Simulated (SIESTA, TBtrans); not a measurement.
# Green-function transport: 6 layers of MgO(001) between V(100) leads (relaxed at zero bias, lead layers held), part 2 of 2

Which level of theory is enough for the transmission of 6 layers of MgO(001) between V(100) leads (relaxed at zero bias, lead layers held)? The current runs along the third cell vector; the first and last atoms are layers of the leads.

SIESTA 5.4.2 and TBtrans 5.4.2; PBE, numerical atomic orbitals (DZP), PseudoDojo norm-conserving files converted to PSML; other levels are named step by step (the session's first sound run).

So far, conductance (G₀): step 5 (transmission at zero bias, case PBE, DZP, periodic) 2.5e-6. Also open channels of the lead: step 5 2.54.

## 6. Self-consistent junction, 0 V, case basis SZP

This step: PBE, numerical atomic orbitals (SZP), PseudoDojo norm-conserving files converted to PSML; periodic run of the junction (SIESTA 5.4.2).

Changed here: basis SZP. A smaller basis is cheaper as a rule and a larger one more complete; the conductance shows what that is worth. The electrode was run again at this level first.

Input file DEV.fdf:

```
SystemLabel DEV
NumberOfAtoms 28
NumberOfSpecies 3
%block ChemicalSpeciesLabel
  1 23 V
  2 8 O
  3 12 Mg
%endblock ChemicalSpeciesLabel
LatticeConstant 1.0 Ang
%block LatticeVectors
  2.990000 0.000000 0.000000
  0.000000 2.990000 0.000000
  0.000000 0.000000 37.325000
%endblock LatticeVectors
AtomicCoordinatesFormat Ang
%block AtomicCoordinatesAndAtomicSpecies
  0.000000 0.000000 0.747500 1
  1.495000 1.495000 2.242500 1
  0.000000 0.000000 3.737500 1
  1.495000 1.495000 5.232500 1
  0.000000 0.000000 6.727500 1
  1.495000 1.495000 8.222500 1
  0.000000 0.000000 9.791809 1
  1.495000 1.495000 11.113788 1
  1.495000 1.495000 13.324448 2
  -0.000000 -0.000000 13.290201 3
  -0.000000 -0.000000 15.479957 2
  1.495000 1.495000 15.491664 3
  1.495000 1.495000 17.608150 2
  -0.000000 -0.000000 17.607875 3
  -0.000000 -0.000000 19.716804 2
  1.495000 1.495000 19.717252 3
  1.495000 1.495000 21.844995 2
  0.000000 0.000000 21.833508 3
  -0.000000 0.000000 24.000459 2
  1.495000 1.495000 24.034809 3
  -0.000000 0.000000 26.211018 1
  1.495000 1.495000 27.533301 1
  0.000000 0.000000 29.102500 1
  1.495000 1.495000 30.597500 1
  0.000000 0.000000 32.092500 1
  1.495000 1.495000 33.587500 1
  0.000000 0.000000 35.082500 1
  1.495000 1.495000 36.577500 1
%endblock AtomicCoordinatesAndAtomicSpecies
XC.Functional GGA
XC.Authors PBE
PAO.BasisSize SZP
PAO.EnergyShift 0.01 Ry
PAO.SplitNorm 0.15
Mesh.Cutoff 300 Ry
ElectronicTemperature 300 K
Spin non-polarized
MaxSCFIterations 200
SCF.MustConverge true
SCF.DM.Tolerance 0.0001
SCF.H.Tolerance 0.001 eV
SCF.Mixer.Method Pulay
SCF.Mixer.Weight 0.05
SCF.Mixer.History 10
WriteMullikenPop 1
%block kgrid.MonkhorstPack
  10 0 0 0.0
  0 10 0 0.0
  0 0 2 0.0
%endblock kgrid.MonkhorstPack
%block TS.Elecs
  Left
  Right
%endblock TS.Elecs
%block TS.Elec.Left
  HS ELEC.TSHS
  DM-init bulk
  chemical-potential Left
  semi-inf-direction -A3
  electrode-position 1
  bulk true
  Eta 0.0001 eV
  Out-of-core true
  tbt.Out-of-core false
%endblock TS.Elec.Left
%block TS.Elec.Right
  HS ELEC.TSHS
  DM-init bulk
  chemical-potential Right
  semi-inf-direction +A3
  electrode-position end -1
  bulk true
  Eta 0.0001 eV
  Out-of-core true
  tbt.Out-of-core false
%endblock TS.Elec.Right
%block TS.ChemPots
  Left
  Right
%endblock TS.ChemPots
%block TS.ChemPot.Left
  mu V/2
  contour.eq
    begin
      C-Left
      T-Left
    end
%endblock TS.ChemPot.Left
%block TS.Contour.C-Left
  part circle
  from -100.0 eV + V/2 to -10 kT + V/2
  points 40
  method g-legendre
%endblock TS.Contour.C-Left
%block TS.Contour.T-Left
  part tail
  from prev to inf
  points 10
  method g-fermi
%endblock TS.Contour.T-Left
%block TS.ChemPot.Right
  mu -V/2
  contour.eq
    begin
      C-Right
      T-Right
    end
%endblock TS.ChemPot.Right
%block TS.Contour.C-Right
  part circle
  from -100.0 eV - V/2 to -10 kT - V/2
  points 40
  method g-legendre
%endblock TS.Contour.C-Right
%block TS.Contour.T-Right
  part tail
  from prev to inf
  points 10
  method g-fermi
%endblock TS.Contour.T-Right
TS.Elecs.Neglect.Principal true
TS.Contours.Eq.Pole 2.5 eV
%block TS.Contours.nEq
  neq
%endblock TS.Contours.nEq
%block TS.Contour.nEq.neq
  part line
  from -|V|/2 - 5 kT to |V|/2 + 5 kT
  delta 0.02 eV
  method mid-rule
%endblock TS.Contour.nEq.neq
Diag.ParallelOverK true
SaveElectrostaticPotential true
DM.UseSaveDM true
SolutionMethod diagon
TS.HS.Save true
```

Command:

```bash
> OMP_NUM_THREADS=1 mpirun -n 4 siesta DEV.fdf > szp.scf0.out
```

The job ended after 3.1 min (4 MPI ranks of Arm Neoverse V1, shared host; peak memory 1 GiB).

Numbers from this step:

```yaml
free_energy: -44522.1690 eV
fermi_energy: -4.969 eV
orbitals: 310
lead_step: 0.01455 eV
```

Counted from each run's Fermi level, the end layer's on-site energies lie 0.015 eV from those of the bulk electrode, a small step on average. The largest force on an atom between the electrode layers is 0.41 eV/Å.

## 7. Transmission at zero bias, case basis SZP

This step: PBE, numerical atomic orbitals (SZP), PseudoDojo norm-conserving files converted to PSML; Hamiltonian of the periodic cell between leads' self-energies (TBtrans 5.4.2).

Input file TBT.fdf:

```
TS.Voltage 0 eV
TBT.HS DEV.TSHS
%block TBT.k
  18 0 0 0.0
  0 18 0 0.0
  0 0 1 0.0
%endblock TBT.k
%block TBT.Contour.line
  from -1.02 eV to 1.02 eV
  delta 0.04 eV
  method mid-rule
%endblock TBT.Contour.line
TBT.T.Bulk true
TBT.DOS.Gf true
TBT.T.Eig 0
TBT.Elecs.Eta 0.0001 eV
%include DEV.fdf
```

Command:

```bash
> OMP_NUM_THREADS=1 mpirun -n 4 tbtrans TBT.fdf > szp.tbt0.out
```

Run time: 1.9 min. Hardware: 4 MPI ranks; peak memory 0.25 GiB.

Numbers from this step:

```
transmission at the Fermi level : 1.79e-5
open channels of the lead       : 2.562
conductance                     : 9.48e-5 G₀
conductance per area            : 8.22e10 S/m²
```

One spin. The transmission by energy, zero at the Fermi level:

| energy (eV) | transmission |
| --- | --- |
| -1.000 | 1.7e-4 |
| -0.920 | 5.1e-5 |
| -0.800 | 4.3e-5 |
| -0.760 | 0.00239 |
| -0.720 | 3.5e-5 |
| -0.600 | 1.5e-5 |
| -0.520 | 3.3e-6 |
| -0.440 | 3.5e-6 |
| -0.320 | 1.0e-5 |
| -0.240 | 1.6e-5 |
| -0.160 | 6.3e-5 |
| -0.040 | 6.0e-4 |
| 0.000 | 1.8e-5 |
| 0.040 | 1.9e-5 |
| 0.160 | 7.7e-5 |
| 0.240 | 3.9e-5 |
| 0.320 | 4.0e-4 |
| 0.440 | 4.7e-5 |
| 0.520 | 4.0e-4 |
| 0.560 | 0.00856 |
| 0.600 | 2.3e-4 |
| 0.680 | 0.0120 |
| 0.720 | 0.00469 |
| 0.800 | 0.00166 |
| 0.920 | 0.00324 |
| 1.000 | 0.0151 |

The conductance is 9.5e-5 G0, 38 times that of the case PBE, DZP, periodic. That is a thermal mean; T at the Fermi level itself gives 1.8e-5 G0, and T(E) is not smooth near it. One point of the energy grid, at -0.04 eV, carries about 88 % of the thermally weighted sum, so the grid doesn't resolve T(E) there and the value is uncertain. Per area that is a resistance of 12.2 Ω µm².

## 8. Levels compared

This step: transmission of one junction over levels of basis, functional and code, with cost (SIESTA post-processed).

The levels are set side by side. They share one geometry, unless a row names other leads, so they differ by the settings that each row names.

Times from shared hosts. Ladder, by row:

| level | program | T at E_F, sum over listed spins | conductance (G0) | r.m.s. of T(E) from the first row | core-minutes, all zero-bias steps |
| --- | --- | --- | --- | --- | --- |
| PBE, DZP, periodic | TBtrans | 1.05e-6 | 2.48e-6 | 0 | 47.2 |
| basis SZP | TBtrans | 1.79e-5 | 9.48e-5 | 0.003628 | 21.23 |

1e-10 stands for smaller values and for energies where a level's lead has no channel. Transmission against energy, zero at the Fermi level:

| energy (eV) | PBE, DZP, periodic | basis SZP |
| --- | --- | --- |
| -1.000 | 2.5e-6 | 1.7e-4 |
| -0.960 | 4.3e-6 | 5.1e-5 |
| -0.880 | 4.8e-6 | 3.3e-5 |
| -0.840 | 1.6e-6 | 8.6e-5 |
| -0.800 | 4.7e-6 | 4.3e-5 |
| -0.720 | 1.1e-6 | 3.5e-5 |
| -0.680 | 8.9e-7 | 9.2e-6 |
| -0.640 | 7.9e-7 | 8.0e-6 |
| -0.560 | 7.4e-7 | 1.1e-5 |
| -0.520 | 7.6e-7 | 3.3e-6 |
| -0.440 | 1.3e-6 | 3.5e-6 |
| -0.400 | 7.9e-7 | 4.6e-6 |
| -0.360 | 9.5e-7 | 5.6e-6 |
| -0.280 | 1.5e-6 | 1.5e-5 |
| -0.240 | 1.1e-6 | 1.6e-5 |
| -0.200 | 1.0e-6 | 6.0e-5 |
| -0.120 | 1.1e-6 | 3.3e-5 |
| -0.080 | 9.1e-7 | 4.9e-5 |
| -0.040 | 9.3e-7 | 6.0e-4 |
| 0.000 | 1.0e-6 | 1.8e-5 |
| 0.040 | 5.0e-6 | 1.9e-5 |
| 0.080 | 2.8e-6 | 1.6e-5 |
| 0.120 | 2.9e-6 | 1.1e-4 |
| 0.200 | 6.2e-6 | 1.9e-5 |
| 0.240 | 0.0115 | 3.9e-5 |
| 0.280 | 2.1e-4 | 7.1e-5 |
| 0.360 | 9.4e-5 | 1.2e-4 |
| 0.400 | 4.1e-5 | 5.7e-5 |
| 0.440 | 2.3e-6 | 4.7e-5 |
| 0.520 | 5.5e-6 | 4.0e-4 |
| 0.560 | 1.1e-5 | 0.00856 |
| 0.640 | 5.9e-5 | 0.00139 |
| 0.680 | 1.4e-4 | 0.0120 |
| 0.720 | 3.9e-4 | 0.00469 |
| 0.800 | 0.00549 | 0.00166 |
| 0.840 | 0.0133 | 0.00157 |
| 0.880 | 0.00980 | 0.00210 |
| 0.960 | 0.00577 | 0.00593 |
| 1.000 | 0.00635 | 0.0151 |

## 9. Summary of results

```yaml
conductance_pbe_dzp_periodic: 2.5e-6 G₀
conductance_basis_szp: 9.5e-5 G₀
largest_force_component_left_on_a_free_atom_in_the_relaxation_shown_at_its_settings: 0.1000 eV/Å
```

In words: The conductance is 2.5e-6 G0 by PBE, DZP, periodic and spans 2.5e-6 (PBE, DZP, periodic) to 9.5e-5 G0 (basis SZP) over the 2 levels of the ladder counted here; side tests aren't counted. So the choice decides the result. In the case PBE, DZP, periodic the junction passes 9.8e-5 % of what the lead's channels allow, which is tunnelling. A band edge or a sharp feature lies within a few thermal energies of the Fermi level, so the conductance differs from T(E_F), and it and the thermopower move with small shifts of the levels. Among rungs that give a conductance the cost spans 21 to 47 core-minutes on shared hosts, where costs within about 30 % count as alike and the number of cycles enters too; no other level comes within 10 % of the conductance by PBE, DZP, periodic. In the case basis SZP T(E) doesn't run one way near the Fermi level; it lies from 1.6e-5 to 6.0e-4 within 0.08 eV. The transverse mesh and the energy step were not refined, so the conductance is not shown to be converged. The barrier is strained to the lead's lattice, with one termination and registry; semilocal functionals give it too small a gap. Of the session's 8 records, 1 is not shown: repeated electrode runs and relaxations, cycles of the same form as earlier ones, some side tests of settings, or summaries that rest on unsound runs.

[Logs are printed without paths, hosts, clocks, repeated set-up lines and the standing remarks that a program may print on its own settings, such as how far it seeks lower states.]

[Hosts, paths, dates, database ids (printed as entryN), source tags and the programs' standing remarks are cut or masked in the printed files.]
